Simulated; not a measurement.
# BiCl3 monolayer in a perpendicular field, part 2 of 2

What dipole does a perpendicular field induce in the BiCl3 monolayer, and does the gap follow? A positive field points along +c.

Plane-wave DFT, PBE-D3(BJ), built-in PAW (set soft_1); PAW set soft_1.

So far, gap on the k-mesh (eV): step 2 (relaxing the slab) 3.43.

### Step 3. Atoms held, field 0

A sawtooth potential applies the field, turning back in the middle of the vacuum. With the dipole correction the typed value is the field outside the slab. The induced dipole is small, so the SCF threshold is tight.

The cell differs from the one that the last finished run ended in (c 36.623 → 21.116 Å).

File input.yaml:

```yaml
crystal:
  lattice:
    - [6.9727525209, 0.0, 0.0]
    - [-3.4863762604, 6.0385808174, 0.0]
    - [0.0, 0.0, 21.1160884221]
  atoms:
    - { symbol: Cl, position: [0.6460561312, 0.0, 0.4262153018] }
    - { symbol: Cl, position: [0.0, 0.6460561312, 0.4262153018] }
    - { symbol: Cl, position: [0.3539438688, 0.3539438688, 0.4262153018] }
    - { symbol: Bi, position: [0.3333333333, 0.6666666667, 0.5] }
    - { symbol: Bi, position: [0.6666666667, 0.3333333333, 0.5] }
    - { symbol: Cl, position: [0.3539438688, 0.0, 0.5737846982] }
    - { symbol: Cl, position: [0.0, 0.3539438688, 0.5737846982] }
    - { symbol: Cl, position: [0.6460561312, 0.6460561312, 0.5737846982] }
kpoints:
  mp_grid: { grid: [12, 12, 1] }
  band_path:
    path: [[0, 0, 0], [0.5, 0, 0], [0.33333333, 0.33333333, 0], [0, 0, 0]]
    npoints: 16
hamiltonian:
  xc: pbe
  dispersion: d3bj
  pseudopotentials: { kind: paw, paw: { folder: soft_1 } }
scf:
  occupations: { method: fermi_dirac, width: 0.02585 }
  convergence: { dr2_threshold: 1.0e-10 }
efield:
  axis: 3
  dipole_correction: true
  ramp_position: 0.97
  ramp_width: 0.06
  amplitude: 0
output:
  dos: { projected: true, e_range: [-6, 5] }
  write_potential: true
  write_density: true
  volumetric_format: npy
  elf: true
```

Run with:

```sh
dft run input.yaml --threads 2 --pin off --max-ram 3072MiB --backend cpu --events-out ev --progress --plain --runs-dir out
```

Numbers of over 12 decimals in the logs are rounded to 6 here.

What it wrote:

```text
[...]
Crystal: 8 atoms, lattice volume = 889.104 Å³
Basis set: ecut = 420 eV, 17369 PW (Γ)
Bands: 44, of which v1, the nominal top of the filled ones, is band 36 counted from 1 (35 counted from 0)
Symmetry: 6 space group operations
k-points: 19 of 144 (time reversal used)
[...]
SCF iter   1: F=—  HF=-31286.913612 eV  |F-HF|=—  |Δ(HF+E_count)|=         —  Δρ=1.85e-2  dr2=7.97e0  ethr=3.10e-3  p=0.000 e·Å  D=1.36e-14 V/Å  ΔV_dip=-0.00 eV  dr2_dipole=1.19e-9  V_vac-E_F(+/−)=5.61/5.61 eV  ⟨swp⟩=14.8  Hψ=4396  notcnv=0
efield: sawtooth ramp at fractional position 0.9700 (set: `efield.ramp_position`, or a place that a band, a saddle search or an elastic batch's reference lends), width 0.0600; the density the first Hamiltonian is built on has a dipole p = 0.000 e·Å; the dipole correction subtracts the counter field D = 1.36e-14 V/Å, which shifts the + side's vacuum level by -0.00 eV against the − side's; the planar-averaged density in the ramp window peaks in size at 6.1e-7 e/Å³
[...]
SCF iter   2: F=—  HF=-31284.665007 eV  |F-HF|=—  |Δ(HF+E_count)|=    2.25e0  Δρ=7.48e-3  dr2=4.67e-1  ethr=3.10e-3  p=-0.000 e·Å  D=-6.67e-6 V/Å  ΔV_dip=0.00 eV  dr2_dipole=2.07e-9  V_vac-E_F(+/−)=6.08/6.08 eV  ⟨swp⟩=4.7  Hψ=2355  notcnv=0  defer=38
[...]
SCF iter  11: F=-31284.581804 eV  HF=-31284.581804 eV  |F-HF|=3.64e-12  |Δ(HF+E_count)|=  2.55e-11  Δρ=5.99e-8  dr2=6.22e-11  ethr=1.00e-12  p=0.000 e·Å  D=2.42e-7 V/Å  ΔV_dip=-0.00 eV  dr2_dipole=3.49e-12  V_vac-E_F(+/−)=6.01/6.01 eV  ⟨swp⟩=21.1  Hψ=3472  notcnv=0
SCF 1 converged in 11 iterations: F = -31284.581804 eV  dr2 = 6.22e-11
[...]
NSCF: frozen V_eff on 49 k-points
efield: sawtooth ramp at fractional position 0.9700 (kept from the solve that this one continues, or follows in the run), width 0.0600; the density the first Hamiltonian is built on has a dipole p = 0.000 e·Å; the dipole correction subtracts the counter field D = 2.42e-7 V/Å, which shifts the + side's vacuum level by -0.00 eV against the − side's; the planar-averaged density in the ramp window peaks in size at 5.6e-7 e/Å³
[...]
SCF converged after 11 iterations
Free energy (F): -31284.581804 eV
[...]
Internal energy: -31284.581804 eV  (E = F + TS)
E sigma→0 (E₀):  -31284.581804 eV
Fermi energy:    -3.263403 eV
Dipole field:    D = -0.000001 V/Å  (p = -0.000005 e·Å, saw-weighted, corrected)
Work function:   Φ+ = 6.0100 eV   Φ− = 6.0100 eV
Levels:          The Fermi level and band energies are counted from a zero that moves with the ramp; work functions are not
[...]
--- Band table (eV; the first three rows and the last of 19) ---
  k-point 0: bands = [... 32 lower, -5.6445, -5.6445, -5.1963, -5.0327, -1.5984, -0.6636, -0.6636, -0.2715, ... 4 higher]
  k-point 1: bands = [... 32 lower, -5.6461, -5.6451, -5.1674, -5.0303, -1.5593, -0.6744, -0.6646, -0.2821, ... 4 higher]
  k-point 2: bands = [... 32 lower, -5.6586, -5.6499, -5.1123, -5.0272, -1.4588, -0.6953, -0.6704, -0.3070, ... 4 higher]
  k-point 18: bands = [... 32 lower, -5.6394, -5.6394, -5.0935, -5.0935, -1.1120, -1.1120, -0.6413, -0.2795, ... 4 higher]
```

Run time: 55 s. Hardware: 2 threads of Intel Xeon Platinum 8375C at 2.90GHz (Ice Lake), shared host; peak memory 1.8 GiB; 1.8 min of CPU time.

Numbers from this step:

```
dipole along the normal            : -4.67e-6 e·Å
gap along the path                 : 3.429 eV
smallest direct gap along the path : 3.434 eV
ionisation energy, upper face      : 7.774 eV
electron affinity, upper face      : 4.345 eV
gap, the smaller of path and mesh  : 3.429 eV
```

Running mean over a fixed 2.8 Å (it still follows the layers) of the planar mean; the ramp of the sawtooth is left out. Table of electron's electrostatic potential energy less the Fermi level by z:

z (Å), electron's electrostatic potential energy less the Fermi level (eV) and a bar from the least value:
```
      3.0       6.01 ##############################
      3.5       6.01 ##############################
      4.0       6.01 ##############################
      4.5       6.01 ##############################
      5.0       6.01 ##############################
      5.5       6.01 ##############################
      6.0       5.99 ##############################
      6.5       5.93 ##############################
      7.0       5.54 ############################
      7.5       4.31 ########################
      8.0       2.71 ###################
      8.5       1.26 ###############
      9.0      -0.47 #########
      9.5      -2.31 ###
     10.0      -3.16 
     10.5      -3.18 
     11.0      -3.19 
     11.5      -2.63 ##
     12.0      -0.92 #######
     12.5       0.91 #############
     13.0       2.35 ##################
     13.5       3.94 #######################
     14.0       5.32 ############################
     14.5       5.89 ##############################
     15.0       5.99 ##############################
     15.5       6.01 ##############################
     16.0       6.01 ##############################
     16.5       6.01 ##############################
     17.0       6.01 ##############################
     17.5       6.01 ##############################
     18.0       6.01 ##############################
```

The density of states has structure finer than the step of the table below, so its rows give means over 0.25 eV, whole bins alone (the curve runs from -6 to 3.65 eV). Peaks (eV: height): -2.990: 51.1, -2.830: 88.6, -2.610: 44.6, -2.390: 99.3, -1.810: 58.1, 2.570: 34.5, 2.960: 43.0.

Table of density of states by energy, zero at the Fermi level of the run, which the smearing sets inside the gap; means over each step:

| energy (eV) | density of states (states/eV a cell) |
| --- | --- |
| -5.25 | 0 |
| -5.00 | 12.0 |
| -4.75 | 8.99 |
| -4.50 | 6.17 |
| -4.25 | 8.93 |
| -4.00 | 5.50 |
| -3.75 | 5.96 |
| -3.50 | 1.51 |
| -3.25 | 3.25 |
| -3.00 | 20.7 |
| -2.75 | 26.7 |
| -2.50 | 27.5 |
| -2.25 | 2.98 |
| -2.00 | 0.471 |
| -1.75 | 11.5 |
| -1.50 | 0 |
| -1.25 | 0 |
| -1.00 | 0 |
| -0.75 | 0 |
| -0.50 | 0 |
| -0.25 | 0 |
| 0.00 | 0 |
| 0.25 | 0 |
| 0.50 | 0 |
| 0.75 | 0 |
| 1.00 | 0 |
| 1.25 | 0 |
| 1.50 | 0 |
| 1.75 | 1.33 |
| 2.00 | 5.94 |
| 2.25 | 3.37 |
| 2.50 | 10.6 |
| 2.75 | 0.792 |
| 3.00 | 14.4 |
| 3.25 | 5.46 |
| 3.50 | 4.31 |

Projected DOS per atom over height of the atomic layer and energy from the Fermi level. Layers: Cl3 Bi2 Cl3 from below.

Values in states/eV, 22 rows by 3 columns, each cell a mean:
```
0.24 1.34 0.24
0.46 2.87 0.46
0.41 2.75 0.41
0.20 1.64 0.20
0.03 0.28 0.03
0.00 0.00 0.00
0.00 0.00 0.00
0.00 0.00 0.00
0.00 0.00 0.00
0.00 0.00 0.00
0.00 0.00 0.00
0.00 0.00 0.00
1.32 0.58 1.32
2.16 0.03 2.16
3.57 0.06 3.57
1.79 0.04 1.79
0.52 0.30 0.52
0.77 0.63 0.77
0.95 0.95 0.95
1.16 1.47 1.16
0.00 0.00 0.00
0.00 0.00 0.00
```
Columns: height of the atomic layer (Å) from 9 to 12.1; rows upwards: energy from the Fermi level (eV) from -5.96 to 3.58.

Electronic bands along the path, in eV, zero at the Fermi level of the run, which the smearing sets inside the gap:

| point | band 33 | band 34 | band 35 | band 36 | band 37 | band 38 | band 39 | band 40 |
| --- | --- | --- | --- | --- | --- | --- | --- | --- |
| Γ | -2.38 | -2.38 | -1.93 | -1.77 | 1.67 | 2.60 | 2.60 | 2.99 |
| halfway | -2.42 | -2.40 | -1.81 | -1.77 | 1.93 | 2.56 | 2.57 | 2.95 |
| M | -2.42 | -2.37 | -1.84 | -1.76 | 2.14 | 2.36 | 2.62 | 2.86 |
| halfway | -2.41 | -2.37 | -1.84 | -1.79 | 2.11 | 2.28 | 2.62 | 2.93 |
| K | -2.38 | -2.38 | -1.83 | -1.83 | 2.15 | 2.15 | 2.62 | 2.98 |
| halfway | -2.41 | -2.39 | -1.80 | -1.77 | 1.96 | 2.53 | 2.58 | 2.94 |
| Γ | -2.38 | -2.38 | -1.93 | -1.77 | 1.67 | 2.60 | 2.60 | 2.99 |

ELF in the ca plane at fractional y = 0.333, with atoms of Cl and Bi within 0.2 Å of it. It is the smooth field of the valence electrons, not physical close to the nuclei.

Ten even steps from '0' (0.00) to '9' (0.88), each cell a mean:
```
00000000000000000000000016985699852000000000
00000000000000000000000013799999741000000000
00000000000000000000001222478987521000000000
00000000000000000000013444334554210000000000
00000000000000000000024433431110000000000000
00000000000000000000134221442000000000000000
00000000000000000000134221442000000000000000
00000000000000000001124433431000000000000000
00000000000000001245433444420000000000000000
00000000000000013688875322210000000000000000
00000000000000125899998521000000000000000000
00000000000000136998579730000000000000000000
00000000000000136997479840000000000000000000
00000000000000136899899730000000000000000000
00000000000000024789998510012221000000000000
00000000000000002467775200367764210000000000
00000000000000000123321003799997521000000000
00000000000000000000000015999999741000000000
00000000000000000000000027985699842000000000
```
Columns run along c (16.0 Å, from fractional 0.08 to 0.84 of the cell), rows up along a (7.0 Å). Atoms in or near the plane, at fractional coordinates: Cl at (0.43, 0.35), Bi at (0.50, 0.67), Cl at (0.57, 0.00).

Electrostatic potential energy in the ca plane at fractional y = 0.333, with atoms of Cl and Bi within 0.2 Å of it. With pseudopotentials it is smooth inside the atoms' cores, unlike the true potential.

Values in eV, 10 rows by 16 columns, each cell a mean:
```
  3   3   3   3   3   3   2   1   0  -8 -38  -9   3   3   3   3
  3   3   3   3   3   3   2   0 -10 -10  -7   1   3   3   3   3
  3   3   3   3   3   3   2  -4 -36 -35  -4   2   3   3   3   3
  3   3   3   3   3   3   2  -5 -39 -38  -5   2   3   3   3   3
  3   3   3   3   3   3   2  -3 -20 -20  -1   2   3   3   3   3
  3   3   3   3   3   3  -5 -26  -6  -2   1   2   3   3   3   3
  3   3   3   3   3   3 -13 -41  -9   1   2   3   3   3   3   3
  3   3   3   3   3   3  -3 -20  -2   1   2   2   3   3   3   3
  3   3   3   3   3   3   2   1   1   0  -7   0   3   3   3   3
  3   3   3   3   3   3   2   2   1  -8 -39  -9   3   3   3   3
```
Columns run along c (16.0 Å, from fractional 0.08 to 0.84 of the cell; values clipped at the 3rd and 97th percentile), rows up along a (7.0 Å). Atoms in or near the plane, at fractional coordinates: Cl at (0.43, 0.35), Bi at (0.50, 0.67), Cl at (0.57, 0.00).

Valence density in the ca plane at fractional y = 0.333, with atoms of Cl and Bi within 0.2 Å of it. It is the smooth field of the valence electrons, not physical close to the nuclei.

Values in e/Å³, 10 rows by 16 columns, each cell a mean:
```
0.0 0.0 0.0 0.0 0.0 0.0 0.0 0.0 0.0 0.5 1.4 0.5 0.0 0.0 0.0 0.0
0.0 0.0 0.0 0.0 0.0 0.0 0.0 0.1 0.3 0.4 0.5 0.1 0.0 0.0 0.0 0.0
0.0 0.0 0.0 0.0 0.0 0.0 0.0 0.1 2.7 2.6 0.1 0.0 0.0 0.0 0.0 0.0
0.0 0.0 0.0 0.0 0.0 0.0 0.0 0.2 3.9 3.8 0.1 0.0 0.0 0.0 0.0 0.0
0.0 0.0 0.0 0.0 0.0 0.0 0.1 0.2 0.8 0.7 0.1 0.0 0.0 0.0 0.0 0.0
0.0 0.0 0.0 0.0 0.0 0.0 0.4 1.2 0.4 0.1 0.0 0.0 0.0 0.0 0.0 0.0
0.0 0.0 0.0 0.0 0.0 0.0 0.7 1.4 0.6 0.0 0.0 0.0 0.0 0.0 0.0 0.0
0.0 0.0 0.0 0.0 0.0 0.0 0.3 1.0 0.3 0.0 0.0 0.0 0.0 0.0 0.0 0.0
0.0 0.0 0.0 0.0 0.0 0.0 0.0 0.1 0.1 0.2 0.5 0.1 0.0 0.0 0.0 0.0
0.0 0.0 0.0 0.0 0.0 0.0 0.0 0.0 0.0 0.5 1.4 0.6 0.0 0.0 0.0 0.0
```
Columns run along c (16.0 Å, from fractional 0.08 to 0.84 of the cell), rows up along a (7.0 Å). Atoms in or near the plane, at fractional coordinates: Cl at (0.43, 0.35), Bi at (0.50, 0.67), Cl at (0.57, 0.00).

The gap is 3.43 eV, with the valence edge 7.77 eV and the conduction edge 4.35 eV under the upper vacuum level. Spin-orbit coupling, left out in this run, matters for the bands of elements this heavy.

### Step 4. Single point, field 0.1 V/Å

Changes to input.yaml since step 3:

```diff
@@ -29,7 +29,6 @@
   dipole_correction: true
-  ramp_position: 0.97
-  ramp_width: 0.06
-  amplitude: 0
+  ramp_position: 0.929
+  ramp_width: 0.1421
+  amplitude: 0.1
 output:
-  dos: { projected: true, e_range: [-6, 5] }
   write_potential: true
@@ -37,2 +36 @@
   volumetric_format: npy
-  elf: true
```

What it wrote:

```text
[...]
Crystal: 8 atoms, lattice volume = 889.104 Å³
Basis set: ecut = 420 eV, 17369 PW (Γ)
Bands: 44, of which v1, the nominal top of the filled ones, is band 36 counted from 1 (35 counted from 0)
Symmetry: 6 space group operations
k-points: 19 of 144 (time reversal used)
[...]
k-point 0: bands = [... 32 lower, -5.6407, -5.6407, -5.1964, -5.0330, -1.5988, -0.6640, -0.6640, -0.2719, ... 4 higher]
  k-point 1: bands = [... 32 lower, -5.6440, -5.6416, -5.1675, -5.0306, -1.5597, -0.6748, -0.6650, -0.2825, ... 4 higher]
  k-point 2: bands = [... 32 lower, -5.6570, -5.6477, -5.1124, -5.0275, -1.4593, -0.6958, -0.6708, -0.3074, ... 4 higher]
  k-point 18: bands = [... 32 lower, -5.6378, -5.6378, -5.0937, -5.0937, -1.1125, -1.1125, -0.6418, -0.2799, ... 4 higher]
[key lines of the parts left out:]
SCF converged after 12 iterations
Free energy (F): -31284.586723 eV
Fermi energy:    -3.263735 eV
Dipole field:    D = 0.020022 V/Å  (p = 0.098379 e·Å, saw-weighted, corrected)
```

Elapsed: 56 s, on 2 threads; peak memory 1.5 GiB; 1.8 min of CPU time.

The dipole is 0.0984 e·Å, and the gap 3.428 eV.

### Step 5. Atoms held, field -0.1 V/Å

Changes to input.yaml since step 4:

```diff
@@ -31,3 +31,3 @@
   ramp_width: 0.1421
-  amplitude: 0.1
+  amplitude: -0.1
 output:
```

What it wrote:

```text
[...]
Crystal: 8 atoms, lattice volume = 889.104 Å³
Basis set: ecut = 420 eV, 17369 PW (Γ)
Bands: 44, of which v1, the nominal top of the filled ones, is band 36 counted from 1 (35 counted from 0)
Symmetry: 6 space group operations
k-points: 19 of 144 (time reversal used)
[...]
k-point 0: bands = [... 32 lower, -5.6406, -5.6406, -5.1963, -5.0328, -1.5987, -0.6638, -0.6638, -0.2717, ... 4 higher]
  k-point 1: bands = [... 32 lower, -5.6438, -5.6415, -5.1673, -5.0305, -1.5595, -0.6747, -0.6648, -0.2823, ... 4 higher]
  k-point 2: bands = [... 32 lower, -5.6568, -5.6475, -5.1122, -5.0273, -1.4591, -0.6956, -0.6707, -0.3072, ... 4 higher]
  k-point 18: bands = [... 32 lower, -5.6377, -5.6377, -5.0935, -5.0935, -1.1123, -1.1123, -0.6417, -0.2797, ... 4 higher]
[key lines of the parts left out:]
SCF converged after 12 iterations
Free energy (F): -31284.586723 eV
Fermi energy:    -3.263566 eV
Dipole field:    D = -0.020022 V/Å  (p = -0.098379 e·Å, saw-weighted, corrected)
```

Wall time 53 s (2 threads); peak memory 1.5 GiB; 1.7 min of CPU time.

The dipole is -0.0984 e·Å, and the gap 3.428 eV.

### Step 6. Response, atoms held

This step: plane-wave DFT, PBE-D3(BJ), built-in PAW (set soft_1); response to a field along the normal, atoms held; PAW set soft_1.

The dipoles give the slope, and the difference of two potentials shows where the field is screened.

Numbers from this step:

```yaml
equivalent_conductor_thickness_p_eps_0ae: 4.228 Å
distance_between_the_outer_atoms: 3.116 Å
```

Dipole of the cell against applied field:

| applied field (V/Å) | dipole of the cell (e·Å) |
| --- | --- |
| -0.1000 | -0.0984 |
| 0.0000 | -4.7e-6 |
| 0.1000 | 0.0984 |

Local field over the applied field, running mean. From the potentials at -0.1 and 0.1 V/Å; running mean over 2.5 Å. The local field over applied field by z:

| z (Å) | local field over applied field |
| --- | --- |
| 4.11 | 1.000 |
| 4.40 | 1.000 |
| 4.84 | 0.999 |
| 5.13 | 0.998 |
| 5.57 | 0.995 |
| 5.87 | 0.990 |
| 6.16 | 0.981 |
| 6.60 | 0.949 |
| 6.89 | 0.908 |
| 7.19 | 0.847 |
| 7.63 | 0.724 |
| 7.92 | 0.631 |
| 8.36 | 0.485 |
| 8.65 | 0.392 |
| 8.95 | 0.310 |
| 9.38 | 0.221 |
| 9.68 | 0.185 |
| 9.97 | 0.164 |
| 10.41 | 0.149 |
| 10.70 | 0.149 |
| 11.14 | 0.164 |
| 11.44 | 0.185 |
| 11.73 | 0.221 |
| 12.17 | 0.310 |
| 12.46 | 0.392 |
| 12.76 | 0.485 |
| 13.20 | 0.631 |
| 13.49 | 0.724 |
| 13.93 | 0.847 |
| 14.22 | 0.908 |
| 14.52 | 0.949 |
| 14.96 | 0.981 |
| 15.25 | 0.990 |
| 15.54 | 0.995 |
| 15.98 | 0.998 |
| 16.28 | 0.999 |
| 16.72 | 1.000 |
| 17.01 | 1.000 |

Electrons, planar mean, per unit field. The induced electron density by z:

z (Å), induced electron density (e/Å³ per V/Å) and a bar from the least value:
```
      4.5    0.00000 ###############
      5.0    0.00000 ###############
      5.5    0.00001 ################
      6.0    0.00005 ################
      6.5    0.00018 ################
      7.0    0.00057 ##################
      7.5    0.00158 #######################
      8.0    0.00314 ##############################
      8.5    0.00270 ############################
      9.0    0.00118 #####################
      9.5    0.00029 #################
     10.0   -0.00056 #############
     10.5   -0.00013 ###############
     11.0    0.00059 ##################
     11.5   -0.00001 ###############
     12.0   -0.00097 ###########
     12.5   -0.00225 #####
     13.0   -0.00334 
     13.5   -0.00193 #######
     14.0   -0.00074 ############
     14.5   -0.00024 ##############
     15.0   -0.00007 ###############
     15.5   -0.00002 ###############
     16.0   -0.00001 ###############
     16.5    0.00000 ###############
     17.0    0.00000 ###############
```

The smaller of the gaps on the path and on the k-mesh, counted as 0 under 0.03 eV; in a wide-gap layer a fall can come from a state in the tilted vacuum. The gap stays at 3.43 eV for applied field from -0.1 to 0.1 V/Å.

By hand: between -0.1 and 0.1 V/Å the dipole changes by 0.1968 e·Å, a slope of 0.9838 e·Å²/V. A perfect conductor of thickness t has p = ε₀AEt, so t = 180.95 × 0.9838 / 42.106 = 4.23 Å (e/ε₀ = 180.95 V·Å, A in Å²).

The induced dipole is that of a conductor 4.23 Å thick.

### Step 7. Summary of results

- gap without field: 3.43 eV
- ionisation energy, upper face: 7.77 eV
- electron affinity, upper face: 4.35 eV
- equivalent conductor thickness, atoms held: 4.23 Å

**Reading.** The induced dipole equals that of a perfect conductor 4.23 Å thick, while the outer atoms lie 3.12 Å apart; an out-of-plane ε follows only once a thickness t is chosen, by 1 − 1/ε = 4.23 Å / t. The gap stays within 0.01 eV of 3.43 eV over the fields run, up to 0.1 V/Å in size. Semilocal functionals give gaps that are too small, and excitons are not included. Spin-orbit coupling is left out, which matters for the bands of elements this heavy.

[Logs are printed without paths, hosts, clocks, repeated set-up lines and the standing remarks that a program may print on its own settings, such as how far it seeks lower states.]

[Hosts, paths, dates, database ids (printed as entryN), source tags and the programs' standing remarks are cut or masked in the printed files.]

[Maps of the electrostatic potential energy from the program leave out the sawtooth potential of an applied field or a dipole correction, so their vacuum need not be flat; planar profiles and work functions include it.]

[The density of states shown here was stored with 400 of the rows of the run's finer table, so its peaks can read low, often by over a quarter, or be missed, and its means over a window can be off by a tenth or more.]
